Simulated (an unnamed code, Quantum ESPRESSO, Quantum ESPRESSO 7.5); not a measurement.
## Charging Y(0001), 4 layers, one monolayer of F on fcc sites

Wanted: the capacitance of Y(0001), 4 layers, one monolayer of F on fcc sites by the effective screening medium.

Calculated with Quantum ESPRESSO 7.5; plane-wave DFT, PBE, GBRV ultrasoft pseudopotentials (geometry by the unnamed code with PAW datasets; geometry under PBE).

### Step 1. Set-up

The cell holds 5 atoms: 4 Y and 1 F. Its edges and angles: a = 3.650 Å, b = 3.650 Å, c = 26.601 Å, α = 90.0°, β = 90.0°, γ = 60.0°. It derives from Y. Vacuum lies along c.

Structure file:

```xyz
5
Lattice="3.6500 0.0000 0.0000 1.8250 3.1610 0.0000 0.0000 0.0000 26.6012" Properties=species:S:1:pos:R:3
Y     3.6500    2.1073    7.8000
Y     0.0000    0.0000   10.6671
Y     3.6500    2.1073   13.5341
Y     0.0000    0.0000   16.4012
F     1.8250    1.0537   17.6897
```

This run has no spin polarisation although its electron count is odd. A spin-polarised state was not tried and may lie lower.

### Step 2. Relaxation with the unnamed code

The geometry comes first, from a plane-wave PAW code, so that the later runs on this slab share one structure.

input.yaml

```yaml
crystal:
  lattice:
    - [3.65, 0.0, 0.0]
    - [1.825, 3.1609927238, 0.0]
    - [0.0, 0.0, 26.601225]
  atoms:
    - { symbol: "Y", position: [0.6666666667, 0.6666666667, 0.2932195792] }
    - { symbol: "Y", position: [0.0, 0.0, 0.4009993901] }
    - { symbol: "Y", position: [0.6666666667, 0.6666666667, 0.508779201] }
    - { symbol: "Y", position: [0.0, 0.0, 0.6165590119] }
    - { symbol: F, position: [0.3333333333, 0.3333333333, 0.6649942153] }
kpoints:
  mp_grid: { grid: [6, 6, 1] }
hamiltonian:
  xc: pbe
scf:
  occupations: { method: fermi_dirac, width: 0.1 }
  convergence: { dr2_threshold: 1.0e-08 }
efield:
  axis: 3
  dipole_correction: true
  ramp_position: 0.97
  ramp_width: 0.04
relax:
  f_tol: 0.01
  constraints: [{ sites: [0, 1] }]
output:
  write_potential: true
  write_density: true
  volumetric_format: npy
```

The run is started by

```bash
dft run input.yaml --threads 2 --pin off --max-ram 4096MiB --backend cpu --events-out ev --progress --plain --runs-dir out
```

Numbers of over 12 decimals in the logs are rounded to 6 here.

What it wrote:

```text
Engine: dft, aarch64-unknown-linux-gnu
Pseudopotentials: kind: paw
Pseudopotential: Y, paw, valence charge 11, recommended cutoff 420 eV (normal), Y.paw
Pseudopotential: F, paw, valence charge 7, recommended cutoff 420 eV (normal), F.paw
Functional definition: PBE
  parameter kappa = 0.804
  parameter beta = 0.066725
  exchange = pbe_x(kappa = kappa, mu = beta*pi^2/3)
  correlation = pbe_c(beta = beta)
Crystal: 5 atoms, lattice volume = 306.915 Å³
Basis set: ecut = 420 eV, 5921 PW (Γ), exchange–correlation on 50×50×360 points (8 copies of the dense FFT grid, shifted against one another)
Bands: 31, of which v1, the nominal top of the filled ones, is band 26 counted from 1 (25 counted from 0)
Symmetry: 6 space group operations
Space group: P3m1 (ITA 156), of the structure as read, at distance tolerance 6.7e-5 Å
k-points: 7 of 36 (time reversal used)
Non-local potential: Y, projectors of the file, l = 0: 3, l = 1: 2, l = 2: 2, l = 3: 1
Non-local potential: F, projectors of the file, l = 0: 2, l = 1: 2, l = 2: 1
PAW form: soft (Blöchl's): semilocal exchange-correlation on the pseudo side does not see the compensation charge
PAW one-centre angular grid: Y, 590 points (default); XC on 64 Gauss nodes
PAW one-centre angular grid: F, 110 points (default); XC on 64 Gauss nodes
Initial density: superposition of atomic densities (neutral atoms: chi_scale 0, normalization atom), corrected by the library's trained network
Initial wavefunctions: pseudopotential atomic-orbital guess
Functional: x = pbe(κ = 0.804, μ = 0.219515), c = pbe(β = 0.066725)
SCF iter   1: F=—  HF=-16204.633632 eV  |F-HF|=—  |Δ(HF+E_count)|=         —  Δρ=7.78e-3  dr2=1.00e1  ethr=1.77e-3  p=0.002 e·Å  D=1.13e-3 V/Å  ΔV_dip=-0.03 eV  dr2_dipole=4.78e0  V_vac-E_F(+/−)=3.11/3.14 eV  ⟨swp⟩=8.4  Hψ=987  notcnv=0
efield: sawtooth ramp at fractional position 0.9700 (set: `efield.ramp_position`, or a place that a band, a saddle search or an elastic batch's reference lends), width 0.0400; the density the first Hamiltonian is built on has a dipole p = 0.002 e·Å; the dipole correction subtracts the counter field D = 1.13e-3 V/Å, which shifts the + side's vacuum level by -0.03 eV against the − side's; the planar-averaged density in the ramp window peaks in size at 7.5e-5 e/Å³
preconditioner: auto → LDOS  [metal: Δε(μ)=0.051 eV  Ē_g=3.971 eV  σ=0.100 eV  W_gap=0.13  n_scr=34 (ndim 8)  ℏωp=8.7 eV  f_vac=0.495  D(μ)=8.07/eV (n_scr^D=60)  β→1.0]
SCF iter   2: F=—  HF=-16204.501766 eV  |F-HF|=—  |Δ(HF+E_count)|=   1.32e-1  Δρ=2.17e-3  dr2=1.57e-1  ethr=1.77e-3  p=-0.044 e·Å  D=-2.62e-2 V/Å  ΔV_dip=0.70 eV  dr2_dipole=7.16e-2  V_vac-E_F(+/−)=3.94/3.25 eV  ⟨swp⟩=1.1  Hψ=274  notcnv=0
SCF iter   3: F=—  HF=-16204.499429 eV  |F-HF|=—  |Δ(HF+E_count)|=   2.34e-3  Δρ=7.57e-4  dr2=2.11e-2  ethr=3.08e-4  p=-0.039 e·Å  D=-2.32e-2 V/Å  ΔV_dip=0.62 eV  dr2_dipole=4.95e-3  V_vac-E_F(+/−)=3.91/3.29 eV  ⟨swp⟩=1.0  Hψ=217  notcnv=0
SCF iter   4: F=—  HF=-16204.499197 eV  |F-HF|=—  |Δ(HF+E_count)|=   2.32e-4  Δρ=2.12e-4  dr2=3.25e-4  ethr=4.13e-5  p=-0.037 e·Å  D=-2.17e-2 V/Å  ΔV_dip=0.58 eV  dr2_dipole=4.72e-6  V_vac-E_F(+/−)=3.90/3.32 eV  ⟨swp⟩=1.0  Hψ=217  notcnv=0
SCF iter   5: F=—  HF=-16204.499181 eV  |F-HF|=—  |Δ(HF+E_count)|=   1.64e-5  Δρ=8.67e-5  dr2=6.26e-5  ethr=6.38e-7  p=-0.036 e·Å  D=-2.13e-2 V/Å  ΔV_dip=0.57 eV  dr2_dipole=2.98e-5  V_vac-E_F(+/−)=3.91/3.34 eV  ⟨swp⟩=2.4  Hψ=375  notcnv=0
SCF iter   6: F=—  HF=-16204.499173 eV  |F-HF|=—  |Δ(HF+E_count)|=   7.58e-6  Δρ=3.92e-5  dr2=9.77e-6  ethr=1.23e-7  p=-0.035 e·Å  D=-2.08e-2 V/Å  ΔV_dip=0.55 eV  dr2_dipole=1.41e-7  V_vac-E_F(+/−)=3.91/3.36 eV  ⟨swp⟩=2.1  Hψ=351  notcnv=0
SCF iter   7: F=—  HF=-16204.499225 eV  |F-HF|=—  |Δ(HF+E_count)|=   5.20e-5  Δρ=1.30e-5  dr2=1.28e-6  ethr=1.92e-8  p=-0.035 e·Å  D=-2.06e-2 V/Å  ΔV_dip=0.55 eV  dr2_dipole=1.51e-8  V_vac-E_F(+/−)=3.91/3.36 eV  ⟨swp⟩=2.0  Hψ=369  notcnv=0
SCF iter   8: F=—  HF=-16204.499225 eV  |F-HF|=—  |Δ(HF+E_count)|=   1.81e-7  Δρ=6.06e-6  dr2=2.76e-7  ethr=2.51e-9  p=-0.035 e·Å  D=-2.04e-2 V/Å  ΔV_dip=0.54 eV  dr2_dipole=1.48e-8  V_vac-E_F(+/−)=3.91/3.36 eV  ⟨swp⟩=2.0  Hψ=362  notcnv=0
SCF iter   9: F=—  HF=-16204.499225 eV  |F-HF|=—  |Δ(HF+E_count)|=   2.75e-8  Δρ=1.87e-6  dr2=6.73e-8  ethr=5.41e-10  p=-0.035 e·Å  D=-2.04e-2 V/Å  ΔV_dip=0.54 eV  dr2_dipole=5.11e-10  V_vac-E_F(+/−)=3.91/3.37 eV  ⟨swp⟩=2.6  Hψ=342  notcnv=0
SCF iter  10: F=-16204.499225 eV  HF=-16204.499225 eV  |F-HF|=9.57e-10  |Δ(HF+E_count)|=   1.00e-8  Δρ=7.58e-7  dr2=3.86e-9  ethr=1.96e-11  p=-0.035 e·Å  D=-2.04e-2 V/Å  ΔV_dip=0.54 eV  dr2_dipole=7.05e-11  V_vac-E_F(+/−)=3.91/3.37 eV  ⟨swp⟩=7.7  Hψ=1467  notcnv=0
SCF 1 converged in 10 iterations: F = -16204.499225 eV  dr2 = 3.86e-9
  greatest PAW one-centre occupation: 0.994 electrons in one spin orbital (limit 2), on the Y atom at site 1 (counted from 0), in its partial waves of l = 0
relax step   1: F+E_penalty+E_count = -16204.49922546 eV  Δ(F+E_penalty+E_count) = +0.000e0 eV  max|allowed force component| = 6.811e-1 eV/Å  Δτ_max = 0.0000 Å  (10 SCF iters, accepted)
Initial density: handed on by an earlier stage of this run
Initial wavefunctions: those handed on with the density
iter 1 solved again at ethr=6.98e-4 eV; its pass at ethr=3.10e-3 eV (dr2=3.56e-1 eV) is discarded
SCF iter   1: F=—  HF=-16204.598330 eV  |F-HF|=—  |Δ(HF+E_count)|=         —  Δρ=4.74e-3  dr2=2.72e-1  ethr=6.98e-4  p=-0.035 e·Å  D=-2.04e-2 V/Å  ΔV_dip=0.54 eV  dr2_dipole=1.40e-1  V_vac-E_F(+/−)=3.88/3.34 eV  ⟨swp⟩=1.0  Hψ=793  notcnv=0
efield: sawtooth ramp at fractional position 0.9700 (set: `efield.ramp_position`, or a place that a band, a saddle search or an elastic batch's reference lends), width 0.0400; the density the first Hamiltonian is built on has a dipole p = -0.035 e·Å; the dipole correction subtracts the counter field D = -2.04e-2 V/Å, which shifts the + side's vacuum level by +0.54 eV against the − side's; the planar-averaged density in the ramp window peaks in size at 2.6e-6 e/Å³
preconditioner: auto → LDOS  [metal: Δε(μ)=0.033 eV  Ē_g=4.081 eV  σ=0.100 eV  W_gap=0.08  n_scr=34 (ndim 8)  ℏωp=8.7 eV  f_vac=0.498  D(μ)=8.83/eV (n_scr^D=72)  β→1.0]
SCF iter   2: F=—  HF=-16204.526862 eV  |F-HF|=—  |Δ(HF+E_count)|=   7.15e-2  Δρ=3.66e-3  dr2=3.26e-2  ethr=5.33e-4  p=0.057 e·Å  D=3.37e-2 V/Å  ΔV_dip=-0.90 eV  dr2_dipole=1.53e-3  V_vac-E_F(+/−)=2.47/3.36 eV  ⟨swp⟩=4.0  Hψ=495  notcnv=0
[...]
SCF iter   5: F=—  HF=-16204.545676 eV  |F-HF|=—  |Δ(HF+E_count)|=   1.62e-5  Δρ=1.95e-4  dr2=1.53e-4  ethr=1.73e-6  p=0.025 e·Å  D=1.46e-2 V/Å  ΔV_dip=-0.39 eV  dr2_dipole=3.68e-6  V_vac-E_F(+/−)=2.97/3.36 eV  ⟨swp⟩=2.0  Hψ=238  notcnv=0
SCF iter   6: F=—  HF=-16204.545662 eV  |F-HF|=—  |Δ(HF+E_count)|=   1.41e-5  Δρ=2.17e-5  dr2=4.07e-6  ethr=3.00e-7  p=0.024 e·Å  D=1.43e-2 V/Å  ΔV_dip=-0.38 eV  dr2_dipole=1.34e-7  V_vac-E_F(+/−)=2.98/3.36 eV  ⟨swp⟩=2.0  Hψ=363  notcnv=0
SCF iter   7: F=—  HF=-16204.545725 eV  |F-HF|=—  |Δ(HF+E_count)|=   6.22e-5  Δρ=8.46e-6  dr2=6.96e-7  ethr=7.98e-9  p=0.024 e·Å  D=1.43e-2 V/Å  ΔV_dip=-0.38 eV  dr2_dipole=1.27e-8  V_vac-E_F(+/−)=2.98/3.36 eV  ⟨swp⟩=2.0  Hψ=371  notcnv=0
SCF iter   8: F=—  HF=-16204.545725 eV  |F-HF|=—  |Δ(HF+E_count)|=   1.79e-7  Δρ=4.38e-6  dr2=2.14e-7  ethr=1.36e-9  p=0.024 e·Å  D=1.43e-2 V/Å  ΔV_dip=-0.38 eV  dr2_dipole=2.95e-8  V_vac-E_F(+/−)=2.98/3.36 eV  ⟨swp⟩=2.4  Hψ=370  notcnv=0
SCF iter   9: F=-16204.545725 eV  HF=-16204.545725 eV  |F-HF|=2.58e-9  |Δ(HF+E_count)|=   1.66e-8  Δρ=7.55e-7  dr2=5.64e-9  ethr=1.96e-11  p=0.024 e·Å  D=1.43e-2 V/Å  ΔV_dip=-0.38 eV  dr2_dipole=1.27e-9  V_vac-E_F(+/−)=2.98/3.36 eV  ⟨swp⟩=7.9  Hψ=1581  notcnv=0
SCF 3 converged in 9 iterations: F = -16204.545725 eV  dr2 = 5.64e-9
relax step   3: F+E_penalty+E_count = -16204.54572473 eV  Δ(F+E_penalty+E_count) = -2.501e-2 eV  max|allowed force component| = 9.204e-2 eV/Å  Δτ_max = 0.0554 Å  (9 SCF iters, accepted)
SCF iter   1: F=—  HF=-16204.546982 eV  |F-HF|=—  |Δ(HF+E_count)|=         —  Δρ=3.81e-4  dr2=2.86e-3  ethr=3.72e-5  p=0.024 e·Å  D=1.43e-2 V/Å  ΔV_dip=-0.38 eV  dr2_dipole=1.84e-3  V_vac-E_F(+/−)=2.99/3.37 eV  ⟨swp⟩=2.6  Hψ=416  notcnv=0
efield: sawtooth ramp at fractional position 0.9700 (set: `efield.ramp_position`, or a place that a band, a saddle search or an elastic batch's reference lends), width 0.0400; the density the first Hamiltonian is built on has a dipole p = 0.024 e·Å; the dipole correction subtracts the counter field D = 1.43e-2 V/Å, which shifts the + side's vacuum level by -0.38 eV against the − side's; the planar-averaged density in the ramp window peaks in size at 1.8e-6 e/Å³
preconditioner: auto → LDOS  [metal: Δε(μ)=0.042 eV  Ē_g=4.104 eV  σ=0.100 eV  W_gap=0.10  n_scr=34 (ndim 8)  ℏωp=8.7 eV  f_vac=0.499  D(μ)=8.91/eV (n_scr^D=72)  β→1.0]
SCF iter   2: F=—  HF=-16204.546536 eV  |F-HF|=—  |Δ(HF+E_count)|=   4.47e-4  Δρ=2.19e-4  dr2=1.24e-4  ethr=5.60e-6  p=0.018 e·Å  D=1.05e-2 V/Å  ΔV_dip=-0.28 eV  dr2_dipole=5.48e-6  V_vac-E_F(+/−)=3.08/3.36 eV  ⟨swp⟩=2.0  Hψ=329  notcnv=0
SCF iter   3: F=—  HF=-16204.546523 eV  |F-HF|=—  |Δ(HF+E_count)|=   1.27e-5  Δρ=1.10e-4  dr2=6.48e-5  ethr=2.44e-7  p=0.018 e·Å  D=1.08e-2 V/Å  ΔV_dip=-0.29 eV  dr2_dipole=8.83e-6  V_vac-E_F(+/−)=3.07/3.36 eV  ⟨swp⟩=2.0  Hψ=371  notcnv=0
SCF iter   4: F=—  HF=-16204.546552 eV  |F-HF|=—  |Δ(HF+E_count)|=   2.93e-5  Δρ=3.86e-5  dr2=2.31e-5  ethr=1.27e-7  p=0.018 e·Å  D=1.06e-2 V/Å  ΔV_dip=-0.28 eV  dr2_dipole=6.51e-6  V_vac-E_F(+/−)=3.08/3.36 eV  ⟨swp⟩=2.0  Hψ=344  notcnv=0
SCF iter   5: F=—  HF=-16204.546566 eV  |F-HF|=—  |Δ(HF+E_count)|=   1.42e-5  Δρ=2.62e-5  dr2=4.11e-6  ethr=4.53e-8  p=0.018 e·Å  D=1.06e-2 V/Å  ΔV_dip=-0.28 eV  dr2_dipole=5.76e-7  V_vac-E_F(+/−)=3.08/3.36 eV  ⟨swp⟩=2.0  Hψ=238  notcnv=0
SCF iter   6: F=—  HF=-16204.546624 eV  |F-HF|=—  |Δ(HF+E_count)|=   5.80e-5  Δρ=5.22e-6  dr2=2.56e-7  ethr=8.06e-9  p=0.018 e·Å  D=1.05e-2 V/Å  ΔV_dip=-0.28 eV  dr2_dipole=1.67e-8  V_vac-E_F(+/−)=3.08/3.36 eV  ⟨swp⟩=2.0  Hψ=369  notcnv=0
SCF iter   7: F=—  HF=-16204.546624 eV  |F-HF|=—  |Δ(HF+E_count)|=   2.90e-8  Δρ=1.63e-6  dr2=3.26e-8  ethr=5.03e-10  p=0.018 e·Å  D=1.05e-2 V/Å  ΔV_dip=-0.28 eV  dr2_dipole=2.99e-9  V_vac-E_F(+/−)=3.08/3.36 eV  ⟨swp⟩=2.0  Hψ=290  notcnv=0
SCF iter   8: F=-16204.546624 eV  HF=-16204.546624 eV  |F-HF|=2.84e-9  |Δ(HF+E_count)|=   1.39e-8  Δρ=6.28e-7  dr2=4.23e-9  ethr=1.96e-11  p=0.018 e·Å  D=1.05e-2 V/Å  ΔV_dip=-0.28 eV  dr2_dipole=4.09e-10  V_vac-E_F(+/−)=3.08/3.36 eV  ⟨swp⟩=8.6  Hψ=1432  notcnv=0
SCF 4 converged in 8 iterations: F = -16204.546624 eV  dr2 = 4.23e-9
relax step   4: F+E_penalty+E_count = -16204.54662449 eV  Δ(F+E_penalty+E_count) = -8.998e-4 eV  max|allowed force component| = 4.946e-3 eV/Å  Δτ_max = 0.0154 Å  (8 SCF iters, accepted)
NSCF: frozen V_eff on 7 k-points
the band table was solved once a step of the walk had ended and its energy, with any forces and stress, was formed, with the checks that follow a solve (1009 applications of the Hamiltonian). They found nothing against the state; the energy, forces and stress were not computed again (output.eigenvalues in the input reference)
WARN: The input density's exchange-correlation potential varies sharply where the density is thin. Do not read a vacuum level from v_tot or v_xc, or from such a field of the output density. On a cell that repeats whose density bears no net charge and no dipole along the vacuum's axis use v_es (v_loc + v_h of the components); under efield.dipole_correction with no amplitude use v_es + v_field, which holds any external [...]
SCF converged after 8 iterations
Free energy (F): -16204.546624 eV
Harris-Foulkes:  -16204.546624 eV  (|F-HF|=2.84e-9)
Internal energy: -16204.265483 eV  (E = F + TS)
E sigma→0 (E₀):  -16204.406054 eV
Entropy (-TS):   -0.281141 eV (-56.228 meV/atom)
Fermi energy:    2.562755 eV
Dipole field:    D = 0.010458 V/Å  (p = 0.017738 e·Å, saw-weighted, corrected)
Work function:   Φ+ = 3.0845 eV   Φ− = 3.3627 eV
Levels:          The Fermi level and band energies are counted from a zero that moves with the ramp; work functions are not
--- Per-component energies (eV) ---
  E_band       = -866.261308
  E_kinetic    = 1421.855814
  E_local      = -29419.440983  (includes V_loc(G=0)·N_el)
  E_nonlocal   = 273.379863
  E_hartree    = 14015.646808
  E_xc         = -770.351580
  E_vxc        = -894.735717  (∫ρ·V_xc dr)
  E_paw        = -11501.615396  (= ΣΔE_a)
  E_vpaw       = -278.706838  (= ΣTr[D̂ρ^β])
  E_aug_tail   = 0.002065  (compensation charges beyond the density's cutoff)
  E_efield     = 0.000093  (sawtooth field / dipole correction)
  E_vefield    = 0.093500  (∫n·V_field dr)
  E_ewald      = 9776.257833
  E_smearing   = -0.281141  (= −TS)
  E_closure    = -0.000000  (closes the sum)
  Σ components = -16204.546624   (vs F -16204.546624, Δ=0.00e0)
--- Forces (eV/Å), atoms counted from 1 ---
  atom   1  Y      0.00000000     0.00000000     0.18433208
  atom   2  Y     -0.00000000    -0.00000000    -0.18533181
  atom   3  Y      0.00000000     0.00000000    -0.00185740
  atom   4  Y      0.00000000     0.00000000    -0.00209856
  atom   5  F     -0.00000000     0.00000000     0.00494613
  max |Σ_I F_I| component: 9.55e-6 eV/Å
--- Band table (eV; the first three rows and the last of 7) ---
  k-point 0: bands = [... 22 lower, 0.1517, 1.2777, 2.7278, 3.3106, 3.8383, 4.1233, 4.1233, 4.2732, ... 1 higher]
  k-point 1: bands = [... 22 lower, 0.6447, 1.6838, 2.6988, 2.9157, 3.4436, 3.4829, 3.7994, 4.0939, ... 1 higher]
  k-point 2: bands = [... 22 lower, 1.3786, 1.9901, 2.2844, 2.5688, 2.7162, 2.9336, 3.7028, 3.8479, ... 1 higher]
  k-point 6: bands = [... 22 lower, 1.9829, 2.1215, 2.2108, 2.4531, 2.5657, 2.9996, 3.0439, 3.0487, ... 1 higher]
--- Relaxed structure (4 steps of the walk, 4 accepted, 0 SCFs on fresh bases) ---
  F+E_penalty+E_count = -16204.54662449 eV   max|allowed force component| = 4.946e-3 eV/Å
  atoms:
    - { symbol: Y, position: [0.666667, 0.666667, 0.2932195792] }
    - { symbol: Y, position: [-1.850371707762447e-17, -1.8503717077624468e-17, 0.400999] }
    - { symbol: Y, position: [0.666667, 0.666667, 0.509733] }
    - { symbol: Y, position: [-1.850371707762449e-17, -1.8503717077624437e-17, 0.617147] }
    - { symbol: F, position: [0.333333, 0.333333, 0.660353] }
```

The job ended after 10 s (2 threads of Arm Neoverse V2, shared host; peak memory 0.48 GiB).

Step by step:

```tsv
step	energy less that of the first step (eV)	largest force component (eV/Å)
1	0.0000	0.6811
2	-0.0215	0.4708
3	-0.0465	0.0920
4	-0.0474	0.0049
```

Forces are held to the 6 operations that the run works with; a distortion that breaks them can't arise in this run.

The atoms that moved most (Å):

```tsv
atom	dx	dy	dz	length
F5	0.000	0.000	-0.123	0.123
Y3	0.000	0.000	0.025	0.025
Y4	0.000	0.000	0.016	0.016
```

Final coordinates:

```cif
data_structure
_symmetry_space_group_name_H-M 'P 1'
_symmetry_Int_Tables_number 1
_cell_length_a 3.6500
_cell_length_b 3.6500
_cell_length_c 26.6012
_cell_angle_alpha 90.000
_cell_angle_beta 90.000
_cell_angle_gamma 60.000
_cell_volume 306.91
loop_
_atom_site_label
_atom_site_type_symbol
_atom_site_fract_x
_atom_site_fract_y
_atom_site_fract_z
_atom_site_occupancy
Y1 Y 0.66667 0.66667 0.29322 1
Y2 Y 0.00000 0.00000 0.40100 1
Y3 Y 0.66667 0.66667 0.50973 1
Y4 Y 0.00000 0.00000 0.61715 1
F5 F 0.33333 0.33333 0.66035 1
```

The relaxation lowers the energy by 9 meV an atom. Held were the atoms numbered 1 and 2; the forces quoted are those on the free ones.

Numbers from this step:

```
free energy                     : -16204.5466 eV
energy at zero smearing         : -16204.4061 eV
smearing term TS                : 0.2811 eV
Fermi energy                    : 2.563 eV
symmetry operations             : 6
work function of the upper face : 3.084 eV
work function of the lower face : 3.363 eV
dipole along the normal         : 0.01774 e·Å
```

(Part 1 of 6 ends here.)

[Logs are printed without paths, hosts, clocks, repeated set-up lines and the standing remarks that a program may print on its own settings, such as how far it seeks lower states.]

[Hosts, paths, dates, database ids (printed as entryN), source tags and the programs' standing remarks are cut or masked in the printed files.]

[Maps of the electrostatic potential energy from the unnamed code leave out the sawtooth potential of an applied field or a dipole correction, so their vacuum need not be flat; planar profiles and work functions include it.]
